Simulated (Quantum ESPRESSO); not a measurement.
# 1T-TiTe2, layer by layer, part 3 of 7

Wanted: polarisability and band edges of 1T-TiTe2, layer by layer.

Quantum ESPRESSO 7.5; plane-wave DFT, PBE, GBRV ultrasoft pseudopotentials.

So far. Step 3 (SCF with pw.x, 1 layer: no field): The run needed 19 iterations to bring the estimated error under 1e-09 Ry; the largest force on any atom, held or free, is 0.12 eV/Å. Step 5 (Ground state, 1 layer: field 0.1 V/Å): By band count these two levels touch or overlap: there is no gap, and they are no band edges.

### 6. SCF with pw.x, 1 layer: field −0.1 V/Å

The field is reversed. With a mirror plane this checks symmetry and convergence alone; for a polar sheet it tests linearity.

n1.f2.in

```
&control
  prefix = 'n1.f2'
  outdir = './out'
  pseudo_dir = './pseudo'
  calculation = 'scf'
  tprnfor = .true.
  tefield = .true.
  dipfield = .true.
/
&system
  ibrav = 0
  nat = 3
  ntyp = 2
  ecutwfc = 40
  ecutrho = 200
  occupations = 'smearing'
  smearing = 'fd'
  degauss = 0.004
  edir = 3
  emaxpos = 0.97
  eopreg = 0.04
  eamp = -0.00194469
  nbnd = 16
/
&electrons
  conv_thr = 1e-09
  mixing_beta = 0.4
  electron_maxstep = 120
  mixing_mode = 'plain'
  startingpot = 'file'
/
ATOMIC_SPECIES
  Te  127.6000  te_pbe_v1.uspp.F.UPF
  Ti  47.8670  ti_pbe_v1.4.uspp.F.UPF
CELL_PARAMETERS angstrom
  3.68543911000000 0.00000000000000 0.00000000000000
  -1.84271955500000 3.19168389300000 0.00000000000000
  0.00000000000000 0.00000000000000 20.67592165300000
ATOMIC_POSITIONS crystal
  Te  0.666666666700 0.333333333300 0.414867980000
  Ti  0.000000000000 0.000000000000 0.500000000000
  Te  0.333333333300 0.666666666700 0.585132020000
K_POINTS automatic
  12 12 1 0 0 0
```

Command:

```sh
cp -r out/n1.f0.save out/n1.f2.save
OMP_NUM_THREADS=1 mpirun -n 4 pw.x -nk 4 -in n1.f2.in > n1.f2.out
```

The program printed:

```text
[banner, memory and clock lines left out]
Program PWSCF v.7.5 starts
[citation notice left out]

[...]
bravais-lattice index     =            0
     lattice parameter (alat)  =       6.9645  a.u.
     unit-cell volume          =    1641.2343 (a.u.)^3
     number of atoms/cell      =            3
     number of atomic types    =            2
     number of electrons       =        24.00
     number of Kohn-Sham states=           16
     kinetic-energy cutoff     =      40.0000  Ry
     charge density cutoff     =     200.0000  Ry
     scf convergence threshold =      1.0E-09
     mixing beta               =       0.4000
     number of iterations used =            8  plain     mixing
     Exchange-correlation=  SLA  PW   PBX  PBC
                           (   1   4   3   4   0   0   0)

[...]
PseudoPot. # 1 for Te read from file:
     ./pseudo/te_pbe_v1.uspp.F.UPF
     Pseudo is Ultrasoft + core correction, Zval =  6.0
     Generated by new atomic code, or converted to UPF format
     Using radial grid of  891 points,  5 beta functions with:
                l(1) =   0
                l(2) =   0
                l(3) =   1
                l(4) =   1
                l(5) =   2
     Q(r) pseudized with  6 coefficients,  rinner =    1.800   1.800   1.800
                                                       1.800   1.800

     PseudoPot. # 2 for Ti read from file:
     ./pseudo/ti_pbe_v1.4.uspp.F.UPF
     Pseudo is Ultrasoft + core correction, Zval = 12.0
     Generated by new atomic code, or converted to UPF format
     Using radial grid of  851 points,  6 beta functions with:
                l(1) =   0
                l(2) =   0
                l(3) =   1
                l(4) =   1
                l(5) =   2
                l(6) =   2
     Q(r) pseudized with  6 coefficients,  rinner =    1.000   1.000   1.000
                                                       1.000   1.000

     atomic species   valence    mass     pseudopotential
     Te                6.00   127.60000     Te( 1.00)
     Ti               12.00    47.86700     Ti( 1.00)

     No symmetry found

[...]
number of k points=    74  Fermi-Dirac smearing, width (Ry)=  0.0040
[...]
Dense  grid:    78559 G-vectors     FFT dimensions: (  32,  32, 180)

     Smooth grid:    55939 G-vectors     FFT dimensions: (  30,  30, 160)

     The initial density is read from file :
     ./out/n1.f2.save/charge-density

     negative rho (up, down):  4.060E-03 0.000E+00

     Adding external electric field

     Computed dipole along edir(3) :
        Dipole               -0.0000 Ry au,         -0.0001 Debye
        Dipole field         -0.0000 Ry au,

        E field amplitude [Ha a.u.]: -1.9447E-03
        Potential amp.       -0.1459 Ry
        Total length         37.5090 bohr

     Starting wfcs are   18 randomized atomic wfcs

     per-process dynamical memory:    77.1 Mb

     Self-consistent Calculation

     iteration #  1     ecut=    40.00 Ry     beta= 0.40
     Davidson diagonalization with overlap
     ethr =  1.00E-05,  avg # of iterations = 11.6

     negative rho (up, down):  4.055E-03 0.000E+00

     Adding external electric field

     Computed dipole along edir(3) :
        Dipole               -0.3312 Ry au,         -0.8417 Debye
        Dipole field         -0.0025 Ry au,

        E field amplitude [Ha a.u.]: -1.9447E-03
        Potential amp.        0.0443 Ry
        Total length         37.5090 bohr

     total energy              =    -172.39012565 Ry
     estimated scf accuracy    <       0.01928183 Ry

     iteration #  2     ecut=    40.00 Ry     beta= 0.40
[...]
negative rho (up, down):  4.045E-03 0.000E+00

[...]
Dipole               -0.0744 Ry au,         -0.1890 Debye
[...]
E field amplitude [Ha a.u.]: -1.9447E-03
[...]
total energy              =    -172.37803091 Ry
     estimated scf accuracy    <       0.33176250 Ry

     iteration #  3     ecut=    40.00 Ry     beta= 0.40
[...]
negative rho (up, down):  4.047E-03 0.000E+00

[...]
Dipole               -0.0722 Ry au,         -0.1835 Debye
[...]
E field amplitude [Ha a.u.]: -1.9447E-03
[...]
total energy              =    -172.40056349 Ry
     estimated scf accuracy    <       0.00094392 Ry

     iteration #  4     ecut=    40.00 Ry     beta= 0.40
[...]
negative rho (up, down):  4.051E-03 0.000E+00

[...]
Dipole               -0.0743 Ry au,         -0.1890 Debye
[...]
E field amplitude [Ha a.u.]: -1.9447E-03
[...]
total energy              =    -172.40075595 Ry
     estimated scf accuracy    <       0.00001393 Ry

     iteration #  5     ecut=    40.00 Ry     beta= 0.40
[...]
c_bands:  1 eigenvalues not converged
[...]
negative rho (up, down):  4.054E-03 0.000E+00

[...]
Dipole               -0.0754 Ry au,         -0.1916 Debye
[...]
E field amplitude [Ha a.u.]: -1.9447E-03
[...]
total energy              =    -172.40076730 Ry
     estimated scf accuracy    <       0.00000204 Ry

     iteration #  6     ecut=    40.00 Ry     beta= 0.40
[...]
negative rho (up, down):  4.056E-03 0.000E+00

[...]
Dipole               -0.0764 Ry au,         -0.1941 Debye
[...]
E field amplitude [Ha a.u.]: -1.9447E-03
[...]
total energy              =    -172.40076748 Ry
     estimated scf accuracy    <       0.00000042 Ry

     iteration #  7     ecut=    40.00 Ry     beta= 0.40
[...]
negative rho (up, down):  4.057E-03 0.000E+00

[...]
Dipole               -0.0763 Ry au,         -0.1939 Debye
[...]
E field amplitude [Ha a.u.]: -1.9447E-03
[...]
total energy              =    -172.40076757 Ry
     estimated scf accuracy    <       0.00000019 Ry

     iteration #  8     ecut=    40.00 Ry     beta= 0.40
[...]
negative rho (up, down):  4.058E-03 0.000E+00

[...]
Dipole               -0.0762 Ry au,         -0.1937 Debye
[...]
E field amplitude [Ha a.u.]: -1.9447E-03
[...]
total energy              =    -172.40076759 Ry
     estimated scf accuracy    <       0.00000003 Ry

     iteration #  9     ecut=    40.00 Ry     beta= 0.40
[...]
negative rho (up, down):  4.059E-03 0.000E+00

[...]
Dipole               -0.0763 Ry au,         -0.1938 Debye
[...]
E field amplitude [Ha a.u.]: -1.9447E-03
[...]
End of self-consistent calculation

          k = 0.0000 0.0000 0.0000 (  6913 PWs)   bands (ev):

   -57.9902 -34.2381 -34.2381 -34.2158 -12.7797 -11.9741  -4.9899  -2.2102
    -1.9473  -1.9473  -0.1325  -0.0882  -0.0882   0.7527   0.7527   2.9259

          k = 0.0000 0.0962 0.0000 (  6934 PWs)   bands (ev):

   -57.9900 -34.2417 -34.2389 -34.2150 -12.6975 -11.9174  -4.8970  -2.5418
    -1.9372  -1.7411  -0.5653  -0.3069  -0.1370   0.6905   0.8885   2.4413

[...]
the Fermi energy is    -0.5862 ev

!    total energy              =    -172.40076759 Ry
     estimated scf accuracy    <          3.7E-10 Ry
     smearing contrib. (-TS)   =      -0.00090957 Ry
     internal energy E=F+TS    =    -172.39985802 Ry

     The total energy is F=E-TS. E is the sum of the following terms:
     one-electron contribution =    -724.07137597 Ry
     hartree contribution      =     362.42689481 Ry
     xc contribution           =     -46.97270169 Ry
     ewald contribution        =     236.21757690 Ry
     electric field correction =      -0.00025207 Ry

     convergence has been achieved in   9 iterations

     negative rho (up, down):  4.059E-03 0.000E+00

     Forces acting on atoms (cartesian axes, Ry/au):

     atom    1 type  1   force =     0.00000003    0.00000002   -0.00461869
     atom    2 type  2   force =    -0.00000004    0.00000004   -0.00042209
     atom    3 type  1   force =     0.00000001   -0.00000006    0.00504078

     Total force =     0.006850     Total SCF correction =     0.000049

[...]
```

The job ended after 42 s (4 MPI ranks of Arm Neoverse V1, shared host; peak memory 0.55 GiB; 2.8 min of CPU time).

Read from the output:

```
Fermi energy                         : -0.5862 eV
dipole along the normal              : -0.04035 e·Å
valence top, on the run's zero       : -0.08816 eV
conduction bottom, on the run's zero : -0.7656 eV
```

By band count these two levels touch or overlap: there is no gap, and they are no band edges.

### 7. Potential by pp.x, 1 layer

n1.f1.pot.in

```
&inputpp
  prefix = 'n1.f1'
  outdir = './out'
  filplot = 'n1.f1.pot.dat'
  plot_num = 11
/
```

Command:

```sh
OMP_NUM_THREADS=1 mpirun -n 4 pp.x -in n1.f1.pot.in > n1.f1.pot.out
```

The job ended after 0.98 s (4 MPI ranks; peak memory 0.1 GiB; 3.6 s of CPU time).

Read from the output:

| Quantity | Value |
| --- | --- |
| slope of the potential above | 0.1001 eV/Å |
| upper vacuum line continued to the top atoms, over the Fermi level | 4.631 eV |
| slope of the potential below | 0.09993 eV/Å |
| lower vacuum line continued to the bottom atoms, over the Fermi level | 4.899 eV |

The slope in the vacuum is 0.100 eV/Å for an applied 0.10 V/Å, as it should be.

(Part 3 of 7 ends here.)

[Logs are printed without paths, hosts, clocks, repeated set-up lines and the standing remarks that a program may print on its own settings, such as how far it seeks lower states.]

[Hosts, paths, dates, database ids (printed as entryN), source tags and the programs' standing remarks are cut or masked in the printed files.]

[Maps of the electrostatic potential energy from the unnamed code leave out the sawtooth potential of an applied field or a dipole correction, so their vacuum need not be flat; planar profiles and work functions include it.]
